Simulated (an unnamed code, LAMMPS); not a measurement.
# Molecular dynamics of liquid acetonitrile at 298 K (114 atoms), part 2 of 2

Wanted: a short trajectory of liquid acetonitrile at 298 K (114 atoms) with its pair distributions.

unnamed code; Kohn-Sham DFT, PBE+D4, PAW (set soft_2), plane waves.

The cell: 38 C, 19 N and 57 H. The network of contacts between molecules at the start is that of the classical potential that made the cell. The density was typed from a rule of thumb and may lie off the real one at this temperature. Sampling is at Γ alone, for a cell whose shortest periodic width is 12 Å.

So far, density (g/cm³): step 5 (structure statistics late in the run) 0.782.

## Step 6: Single point at the last frame

The last frame is solved once more, with the analyses that the dynamics left out.

Contents of input.yaml:

```yaml
crystal:
  lattice:
    - [11.83169, 0.0, 0.0]
    - [0.0, 11.83169, 0.0]
    - [0.0, 0.0, 11.83169]
  atoms:
    - { symbol: C, position: [0.58114, 0.43881, 0.46577] }
    - { symbol: C, position: [0.67072, 0.35255, 0.46989] }
    - { symbol: "N", position: [0.7497, 0.29358, 0.47565] }
    - { symbol: H, position: [0.62218, 0.52222, 0.47008] }
    - { symbol: H, position: [0.52825, 0.43301, 0.5441] }
    - { symbol: H, position: [0.51974, 0.41927, 0.39999] }
    - { symbol: C, position: [0.48617, 0.60646, 0.90068] }
    - { symbol: C, position: [0.49713, 0.54371, 0.79764] }
    - { symbol: "N", position: [0.49438, 0.49686, 0.713] }
    - { symbol: H, position: [0.5699, 0.60716, 0.94887] }
    - { symbol: H, position: [0.41585, 0.57381, 0.94558] }
    - { symbol: H, position: [0.47386, 0.69453, 0.88043] }
    - { symbol: C, position: [0.56683, 0.2949, 0.07408] }
    - { symbol: C, position: [0.45039, 0.27293, 0.05624] }
    - { symbol: "N", position: [0.35376, 0.26536, 0.04907] }
    - { symbol: H, position: [0.59068, 0.24674, 0.15097] }
    - { symbol: H, position: [0.59625, 0.38101, 0.07231] }
    - { symbol: H, position: [0.6093, 0.24453, 0.0031] }
    - { symbol: C, position: [0.72069, 0.01094, 0.37062] }
    - { symbol: C, position: [0.59755, 0.01071, 0.35546] }
    - { symbol: "N", position: [0.5025, 0.0198, 0.34531] }
    - { symbol: H, position: [0.73777, 0.08571, 0.42036] }
    - { symbol: H, position: [0.75272, 0.02293, 0.27997] }
    - { symbol: H, position: [0.76112, 0.93476, 0.40779] }
    - { symbol: C, position: [0.98341, 0.45141, 0.47728] }
    - { symbol: C, position: [0.88274, 0.52694, 0.48174] }
    - { symbol: "N", position: [0.80564, 0.58726, 0.49313] }
    - { symbol: H, position: [0.01204, 0.42557, 0.39474] }
    - { symbol: H, position: [0.97764, 0.37822, 0.53285] }
    - { symbol: H, position: [0.04851, 0.50886, 0.51258] }
    - { symbol: C, position: [0.78271, 0.62416, 0.17191] }
    - { symbol: C, position: [0.8383, 0.51796, 0.16225] }
    - { symbol: "N", position: [0.89336, 0.43824, 0.14821] }
    - { symbol: H, position: [0.7865, 0.6553, 0.25851] }
    - { symbol: H, position: [0.69245, 0.62319, 0.14698] }
    - { symbol: H, position: [0.82368, 0.67851, 0.10695] }
    - { symbol: C, position: [0.21157, 0.63406, 0.20975] }
    - { symbol: C, position: [0.31684, 0.56928, 0.22697] }
    - { symbol: "N", position: [0.39757, 0.51109, 0.2304] }
    - { symbol: H, position: [0.22029, 0.70448, 0.14843] }
    - { symbol: H, position: [0.19091, 0.65911, 0.29758] }
    - { symbol: H, position: [0.14927, 0.57472, 0.16567] }
    - { symbol: C, position: [0.26298, 0.29603, 0.78745] }
    - { symbol: C, position: [0.2437, 0.40158, 0.85129] }
    - { symbol: "N", position: [0.21822, 0.48165, 0.90466] }
    - { symbol: H, position: [0.33347, 0.2523, 0.83137] }
    - { symbol: H, position: [0.28655, 0.31635, 0.6996] }
    - { symbol: H, position: [0.18949, 0.23713, 0.77561] }
    - { symbol: C, position: [0.0554, 0.22135, 0.07249] }
    - { symbol: C, position: [0.01928, 0.13079, 0.14796] }
    - { symbol: "N", position: [0.97701, 0.0782, 0.21664] }
    - { symbol: H, position: [0.0009, 0.23634, 0.9962] }
    - { symbol: H, position: [0.14331, 0.205, 0.04248] }
    - { symbol: H, position: [0.06515, 0.29826, 0.11914] }
    - { symbol: C, position: [0.42515, 0.72969, 0.46561] }
    - { symbol: C, position: [0.31138, 0.70094, 0.49319] }
    - { symbol: "N", position: [0.2206, 0.67994, 0.51956] }
    - { symbol: H, position: [0.4434, 0.69296, 0.38531] }
    - { symbol: H, position: [0.49416, 0.70099, 0.52037] }
    - { symbol: H, position: [0.4249, 0.82173, 0.45431] }
    - { symbol: C, position: [0.98656, 0.80796, 0.37046] }
    - { symbol: C, position: [0.96009, 0.83876, 0.48807] }
    - { symbol: "N", position: [0.93794, 0.85954, 0.58157] }
    - { symbol: H, position: [0.04046, 0.73516, 0.35626] }
    - { symbol: H, position: [0.01439, 0.88814, 0.32544] }
    - { symbol: H, position: [0.90614, 0.79091, 0.33002] }
    - { symbol: C, position: [0.14478, 0.73498, 0.77397] }
    - { symbol: C, position: [0.22484, 0.76679, 0.86393] }
    - { symbol: "N", position: [0.30318, 0.79466, 0.92045] }
    - { symbol: H, position: [0.08415, 0.81034, 0.763] }
    - { symbol: H, position: [0.08547, 0.66592, 0.79157] }
    - { symbol: H, position: [0.18776, 0.71247, 0.69804] }
    - { symbol: C, position: [0.84837, 0.95235, 0.94412] }
    - { symbol: C, position: [0.92598, 0.87027, 0.97859] }
    - { symbol: "N", position: [0.99918, 0.8111, 0.00711] }
    - { symbol: H, position: [0.85283, 0.0141, 0.01108] }
    - { symbol: H, position: [0.76222, 0.92198, 0.93348] }
    - { symbol: H, position: [0.86643, 0.99103, 0.86042] }
    [... 30 atom lines left out ...]
    - { symbol: C, position: [0.46085, 0.97239, 0.07338] }
    - { symbol: C, position: [0.57461, 0.92265, 0.08891] }
    - { symbol: "N", position: [0.65953, 0.88397, 0.12288] }
    - { symbol: H, position: [0.40111, 0.90519, 0.04696] }
    - { symbol: H, position: [0.45305, 0.03803, 0.00904] }
    - { symbol: H, position: [0.43541, 0.02112, 0.15296] }
kpoints:
  mp_grid: { grid: [1, 1, 1] }
hamiltonian:
  xc: pbe
  dispersion: d4
scf:
  occupations: { method: fixed }
output:
  forces: true
  stress: true
  populations: true
  dos:
    method: { smearing: { sigma: 0.08 } }
    de: 0.1
    projected: { site_lists: { C: [C], H: [H], "N": ["N"] } }
  eigenvalues: true
  write_density: true
  write_potential: true
  volumetric_format: npy
```

The run is started by

```bash
> dft run input.yaml --threads 4 --pin off --max-ram 8192MiB --backend cpu --events-out ev --progress --plain --runs-dir out
```

Wall time 11 s (4 threads of Intel Xeon 6975P-C (Granite Rapids), shared host); peak memory 1.7 GiB.

The program notes that the exchange-correlation potential is rough where the density is thin.

The run gave:

| Item | Value |
| --- | --- |
| free energy | -17736.9870 eV |
| free energy per atom | -155.5876 eV/atom |
| SCF cycles | 10 |
| pressure | 0.0575 GPa |
| r.m.s. force component | 0.8475 eV/Å |
| longest force | 3.872 eV/Å |
| Fermi energy | -3.587 eV |
| gap (highest filled to lowest empty level) | 5.984 eV |
| spilling of the projection | 0.01604 |

Neighbours are counted within 1.34 Å (H-C), 1.85 Å (C-C), 1.62 Å (C-N), the cutoffs taken from the dynamics.

Length of the force by element and coordination:

```csv
element,coordination,atoms,mean length of the force (eV/Å),spread,least,most
C,all,38,1.67,0.846,0.352,3.87
C,2,19,1.48,0.862,0.456,3.87
C,4,19,1.86,0.784,0.352,3.18
H,all,57,0.901,0.398,0.282,2.04
N,all,19,1.50,0.881,0.283,3.27
```

Löwdin charges by element and coordination (they lack the spilled electrons, 0.043 e an atom on average):

```csv
element,coordination,atoms,mean charge (e),spread,least,most
C,all,38,-0.122,0.359,-0.500,0.254
C,2,19,0.236,0.0098,0.219,0.254
C,4,19,-0.481,0.0098,-0.500,-0.466
H,all,57,0.245,0.0118,0.215,0.263
N,all,19,-0.232,0.0081,-0.252,-0.221
```

Density of states as counts of states in windows of 1 eV (from the Fermi level), total and the larger projections:

```csv
from (eV),to (eV),total,C p,N p,H s,N s,C s
-17,-16,0.0,0.0,0.0,0.0,0.0,0.0
-16,-15,29.2,4.0,3.2,0.4,12.1,9.1
-15,-14,8.8,1.1,0.9,0.1,3.6,2.8
-14,-13,0.0,0.0,0.0,0.0,0.0,0.0
-13,-12,2.0,0.5,0.0,0.4,0.1,1.0
-12,-11,35.2,8.7,0.0,8.0,1.2,16.8
-11,-10,0.8,0.2,0.0,0.2,0.0,0.4
-10,-6,0.0,0.0,0.0,0.0,0.0,0.0
-6,-5,22.7,13.0,0.5,4.2,0.8,3.8
-5,-4,27.8,16.9,1.0,6.1,0.6,2.7
-4,-3,57.6,37.5,3.5,14.8,0.2,0.3
-3,-2,5.9,3.8,0.4,1.5,0.0,0.0
-2,-1,44.1,8.0,25.4,1.3,8.4,0.3
-1,0,68.3,25.1,35.0,5.9,1.6,0.1
0,1,1.6,0.6,0.8,0.1,0.0,0.0
1,5,0.0,0.0,0.0,0.0,0.0,0.0
```

The curve was stored every 0.100 eV, coarse against its broadening of 0.08 eV, so these counts are rough.

With fixed occupations the program's Fermi level is the highest filled level; weight inside the gap is the broadening of levels at its edges.

The levels nearest the highest filled one (over half full), pooled over k-points and spins:

```csv
level less the highest filled one (eV),occupation
-0.263,2
-0.187,2
-0.171,2
-0.115,2
-0.0967,2
0,2
5.98,0
6.28,0
6.32,0
6.41,0
6.46,0
6.54,0
```

Valence density in the ab plane at fractional z = 0.477, with atoms of C and N and H within 0.2 Å of it. It is the smooth field of the valence electrons, not physical close to the nuclei.

Ten even steps from '0' (0.0 e/Å³) to '9' (3.7 e/Å³), each cell a mean:
```
000000000000000000000000000000000
000000000000000000000000000000000
100000000000000000000000000000122
200000000000011000000000000001244
100000000000123100000000000000133
000000000111234310000000000000000
000000123444444420000000000000000
000001355543322210000000000000000
000000122111000000000000023310000
000000000000000000000000158842100
000000000000000000001100036874210
221000000000000000124200001344432
431000000000000001344200000012344
420000000000000002444210000000134
100000000000000001223432100000012
000000000000000000012456531000000
000002332100000000000247984100000
000025885200000000000013673000000
000013553200000000000000110000000
000000111000000000000000000000000
000000000000000000000000000000000
000000000000000000000000000000000
000000000000000000000000000000000
000000000000000000000000000000000
```
Columns run along a (11.8 Å), rows up along b (11.8 Å). Atoms in or near the plane, at fractional coordinates: C at (0.58, 0.44), C at (0.67, 0.35), N at (0.75, 0.29), H at (0.62, 0.52), C at (0.98, 0.45), C at (0.88, 0.53), N at (0.81, 0.59), C at (0.43, 0.73), C at (0.31, 0.70), C at (0.96, 0.84).

Electrostatic potential energy in the ab plane at fractional z = 0.477, with atoms of C and N and H within 0.2 Å of it. With pseudopotentials it is smooth inside the atoms' cores, unlike the true potential.

Values in eV, 13 rows by 16 columns, each cell a mean:
```
  3   3   4   4   4   4   3   4   4   3   3   2   2   3   3   2
 -7   3   4   4   3   3  -1   0   3   4   4   3   3   3  -7 -32
 -7   3   4   4   1  -1 -15 -11   2   3   4   4   4   3  -7 -31
  3   4   3 -11 -27 -35 -39 -32  -1   3   4   4   4   4   3   2
  3   4   3 -14 -14 -15  -4  -2   1   3   4   4  -7  -9   2   3
  1   2   4   4   4   3   3   3   3  -2  -4   3 -27 -42 -28  -3
-21  -1   3   4   4   4   3   3  -5 -27 -14   3   2 -16 -33 -30
-20   2   4   4   4   4   3   2 -12 -40 -21  -8   3   3  -1 -28
  2   4   2   0   2   3   3   3   2  -3 -38 -41 -22   3   3   1
  4   4 -23 -39 -16   0   3   3   3   3   0 -21 -27   3   3   3
  4   4   0  -5  -3   2   3   3   4   4   4   3   4   4   2   2
  2   4   4   4   4   4   4   4   4   3   3   1   2   3   2   0
  2   3   4   4   4   4   4   4   4   3   3   2   2   3   3   1
```
Columns run along a (11.8 Å; values clipped at the 3rd and 97th percentile), rows up along b (11.8 Å). Atoms in or near the plane, at fractional coordinates: C at (0.58, 0.44), C at (0.67, 0.35), N at (0.75, 0.29), H at (0.62, 0.52), C at (0.98, 0.45), C at (0.88, 0.53), N at (0.81, 0.59), C at (0.43, 0.73), C at (0.31, 0.70), C at (0.96, 0.84).

Mean Löwdin charges: C -0.12, H +0.24, N -0.23 e (they miss 1.6 % of the electrons, so they add up to more than the cell's charge).

The surroundings of C20, which bears the longest force, nearest first, numbered as they follow in the input and with coordinates relative to it.

```csv
atom,x,y,z,distance (Å),bonds,Löwdin charge (e),Fx,Fy,Fz (eV/Å)
C20,0.00,0.00,0.00,0.00,2,0.24,3.69,-0.69,0.95
N21,-1.12,0.11,-0.12,1.14,1,-0.24,-3.24,0.25,-0.31
C19,1.46,0.00,0.18,1.47,4,-0.47,-0.30,-0.13,-1.92
H22,1.66,0.89,0.77,2.03,1,0.25,0.46,0.42,0.22
H23,1.84,0.14,-0.89,2.05,1,0.25,0.06,-0.13,1.38
H24,1.94,-0.90,0.62,2.22,1,0.23,-0.65,0.34,-0.16
H114,-1.92,0.12,-2.40,3.07,1,0.23,0.32,-1.20,-0.74
H82,-2.16,2.28,0.12,3.14,1,0.23,-0.55,0.63,-0.11
N111,0.73,-1.50,-2.75,3.22,1,-0.23,-1.00,0.36,-0.75
H60,-2.04,-2.24,1.17,3.25,1,0.26,0.46,0.12,0.06
C110,-0.27,-1.04,-3.15,3.33,2,0.22,-0.07,0.27,0.90
```

The column of bonds counts only the pairs H-C within 1.34 Å, C-C within 1.85 Å, C-N within 1.62 Å; other neighbours, such as metal atoms beside each other in a compound, aren't counted, and periodic images can show an atom twice.

## Step 7: Another try, on a changed input

A doubtful change is made on purpose, to see how the program answers.

Contents of input.yaml:

```yaml
crystal:
  lattice:
    - [11.83169, 0.0, 0.0]
    - [0.0, 11.83169, 0.0]
    - [0.0, 0.0, 11.83169]
  atoms:
    - { symbol: C, position: [0.58114, 0.43881, 0.46577], spin: 2.0 }
    - { symbol: C, position: [0.67072, 0.35255, 0.46989] }
    - { symbol: "N", position: [0.7497, 0.29358, 0.47565] }
    - { symbol: H, position: [0.62218, 0.52222, 0.47008] }
    - { symbol: H, position: [0.52825, 0.43301, 0.5441] }
    - { symbol: H, position: [0.51974, 0.41927, 0.39999] }
    - { symbol: C, position: [0.48617, 0.60646, 0.90068] }
    - { symbol: C, position: [0.49713, 0.54371, 0.79764] }
    - { symbol: "N", position: [0.49438, 0.49686, 0.713] }
    - { symbol: H, position: [0.5699, 0.60716, 0.94887] }
    - { symbol: H, position: [0.41585, 0.57381, 0.94558] }
    - { symbol: H, position: [0.47386, 0.69453, 0.88043] }
    - { symbol: C, position: [0.56683, 0.2949, 0.07408] }
    - { symbol: C, position: [0.45039, 0.27293, 0.05624] }
    - { symbol: "N", position: [0.35376, 0.26536, 0.04907] }
    - { symbol: H, position: [0.59068, 0.24674, 0.15097] }
    - { symbol: H, position: [0.59625, 0.38101, 0.07231] }
    - { symbol: H, position: [0.6093, 0.24453, 0.0031] }
    - { symbol: C, position: [0.72069, 0.01094, 0.37062] }
    - { symbol: C, position: [0.59755, 0.01071, 0.35546] }
    - { symbol: "N", position: [0.5025, 0.0198, 0.34531] }
    - { symbol: H, position: [0.73777, 0.08571, 0.42036] }
    - { symbol: H, position: [0.75272, 0.02293, 0.27997] }
    - { symbol: H, position: [0.76112, 0.93476, 0.40779] }
    - { symbol: C, position: [0.98341, 0.45141, 0.47728] }
    - { symbol: C, position: [0.88274, 0.52694, 0.48174] }
    - { symbol: "N", position: [0.80564, 0.58726, 0.49313] }
    - { symbol: H, position: [0.01204, 0.42557, 0.39474] }
    - { symbol: H, position: [0.97764, 0.37822, 0.53285] }
    - { symbol: H, position: [0.04851, 0.50886, 0.51258] }
    - { symbol: C, position: [0.78271, 0.62416, 0.17191] }
    - { symbol: C, position: [0.8383, 0.51796, 0.16225] }
    - { symbol: "N", position: [0.89336, 0.43824, 0.14821] }
    - { symbol: H, position: [0.7865, 0.6553, 0.25851] }
    - { symbol: H, position: [0.69245, 0.62319, 0.14698] }
    - { symbol: H, position: [0.82368, 0.67851, 0.10695] }
    - { symbol: C, position: [0.21157, 0.63406, 0.20975] }
    - { symbol: C, position: [0.31684, 0.56928, 0.22697] }
    - { symbol: "N", position: [0.39757, 0.51109, 0.2304] }
    - { symbol: H, position: [0.22029, 0.70448, 0.14843] }
    - { symbol: H, position: [0.19091, 0.65911, 0.29758] }
    - { symbol: H, position: [0.14927, 0.57472, 0.16567] }
    - { symbol: C, position: [0.26298, 0.29603, 0.78745] }
    - { symbol: C, position: [0.2437, 0.40158, 0.85129] }
    - { symbol: "N", position: [0.21822, 0.48165, 0.90466] }
    - { symbol: H, position: [0.33347, 0.2523, 0.83137] }
    - { symbol: H, position: [0.28655, 0.31635, 0.6996] }
    - { symbol: H, position: [0.18949, 0.23713, 0.77561] }
    - { symbol: C, position: [0.0554, 0.22135, 0.07249] }
    - { symbol: C, position: [0.01928, 0.13079, 0.14796] }
    - { symbol: "N", position: [0.97701, 0.0782, 0.21664] }
    - { symbol: H, position: [0.0009, 0.23634, 0.9962] }
    - { symbol: H, position: [0.14331, 0.205, 0.04248] }
    - { symbol: H, position: [0.06515, 0.29826, 0.11914] }
    - { symbol: C, position: [0.42515, 0.72969, 0.46561] }
    - { symbol: C, position: [0.31138, 0.70094, 0.49319] }
    - { symbol: "N", position: [0.2206, 0.67994, 0.51956] }
    - { symbol: H, position: [0.4434, 0.69296, 0.38531] }
    - { symbol: H, position: [0.49416, 0.70099, 0.52037] }
    - { symbol: H, position: [0.4249, 0.82173, 0.45431] }
    - { symbol: C, position: [0.98656, 0.80796, 0.37046] }
    - { symbol: C, position: [0.96009, 0.83876, 0.48807] }
    - { symbol: "N", position: [0.93794, 0.85954, 0.58157] }
    - { symbol: H, position: [0.04046, 0.73516, 0.35626] }
    - { symbol: H, position: [0.01439, 0.88814, 0.32544] }
    - { symbol: H, position: [0.90614, 0.79091, 0.33002] }
    - { symbol: C, position: [0.14478, 0.73498, 0.77397] }
    - { symbol: C, position: [0.22484, 0.76679, 0.86393] }
    - { symbol: "N", position: [0.30318, 0.79466, 0.92045] }
    - { symbol: H, position: [0.08415, 0.81034, 0.763] }
    - { symbol: H, position: [0.08547, 0.66592, 0.79157] }
    - { symbol: H, position: [0.18776, 0.71247, 0.69804] }
    - { symbol: C, position: [0.84837, 0.95235, 0.94412] }
    - { symbol: C, position: [0.92598, 0.87027, 0.97859] }
    - { symbol: "N", position: [0.99918, 0.8111, 0.00711] }
    - { symbol: H, position: [0.85283, 0.0141, 0.01108] }
    - { symbol: H, position: [0.76222, 0.92198, 0.93348] }
    - { symbol: H, position: [0.86643, 0.99103, 0.86042] }
    [... 30 atom lines left out ...]
    - { symbol: C, position: [0.46085, 0.97239, 0.07338] }
    - { symbol: C, position: [0.57461, 0.92265, 0.08891] }
    - { symbol: "N", position: [0.65953, 0.88397, 0.12288] }
    - { symbol: H, position: [0.40111, 0.90519, 0.04696] }
    - { symbol: H, position: [0.45305, 0.03803, 0.00904] }
    - { symbol: H, position: [0.43541, 0.02112, 0.15296] }
kpoints:
  mp_grid: { grid: [1, 1, 1] }
hamiltonian:
  xc: pbe
  dispersion: d4
scf:
  occupations: { method: fixed }
  max_iter: 100
output:
  forces: true
```

The job ended after 0.02 s (4 threads; peak memory 0.044 GiB).

The input was rejected at the start.

The program's message: “Error: inconsistent input (magnetization.spin_polarized): false but per-atom `spin:`, `per_species`, `initial_magnetization`, `magnetic_field`, or `spin_locking` is set”

The fault in the input: a moment without spin polarisation (crystal.atoms[0].spin = 2.0 and starting moments = "other"). The fix is to switch spin polarisation on, or take the moment out.

## Step 8: With hamiltonian.xc = "lda"

LDA has no gradient correction and tends to overbind. Changed here: hamiltonian.xc = "lda".

This step: Kohn-Sham DFT, LDA+D4, PAW (set soft_2), plane waves (unnamed code).

Contents of input.yaml:

```yaml
crystal:
  lattice:
    - [11.83169, 0.0, 0.0]
    - [0.0, 11.83169, 0.0]
    - [0.0, 0.0, 11.83169]
  atoms:
    [... the 114 atom lines of step 6 ...]
kpoints:
  mp_grid: { grid: [1, 1, 1] }
hamiltonian:
  xc: lda
  dispersion: d4
scf:
  occupations: { method: fixed }
output:
  forces: true
  stress: true
  populations: true
  dos:
    method: { smearing: { sigma: 0.15 } }
    de: 0.1
    projected: { site_lists: { C: [C], H: [H], "N": ["N"] } }
  eigenvalues: true
```

Wall time 10 s (4 threads); peak memory 1.6 GiB.

Notices of the run: dispersion damping borrowed.

Geometry and reference: those of the single point at the last frame.

Forces differ from those of the single point at the last frame by 247 meV/Å r.m.s., 29 % of their size; the pressure by -1.7 GPa and the gap by -0.16 eV.

## Step 9: What came out

```yaml
mean_temperature_second_half: 306.7 K
temperature_swing_second_half: 16.16 K
free_energy_per_atom: -155.5876 eV/atom
pressure: 0.0575 GPa
r_m_s_force_component: 0.8475 eV/Å
spacing_of_highest_filled_and_lowest_empty_level: 5.984 eV
wall_time_of_the_4_dft_runs: 28 min
```

**Reading.** Over the second half of 200 fs the temperature averages 307 K with swings of 16 K r.m.s. The run spans 0.20 ps, too short for its means to be equilibrium values. Counting bonds as in the table, 50 % of C atoms have 2 and as many 4, all H atoms have 1 and all N atoms have 1 bonded neighbour. The highest filled and lowest empty levels differ by 5.98 eV (at Γ alone); a semilocal functional tends to put such gaps too low. In a disordered cell it changes from sample to sample and from frame to frame.

**Limits.** The network of contacts between molecules at the start is that of the classical potential that made the cell; DFT moved the atoms only locally, and no bond changed. The pressure of a single frame lacks the kinetic term, about 0.29 GPa here.

[Logs are printed without paths, hosts, clocks, repeated set-up lines and the standing remarks that a program may print on its own settings, such as how far it seeks lower states.]

[Hosts, paths, dates, database ids (printed as entryN), source tags and the programs' standing remarks are cut or masked in the printed files.]
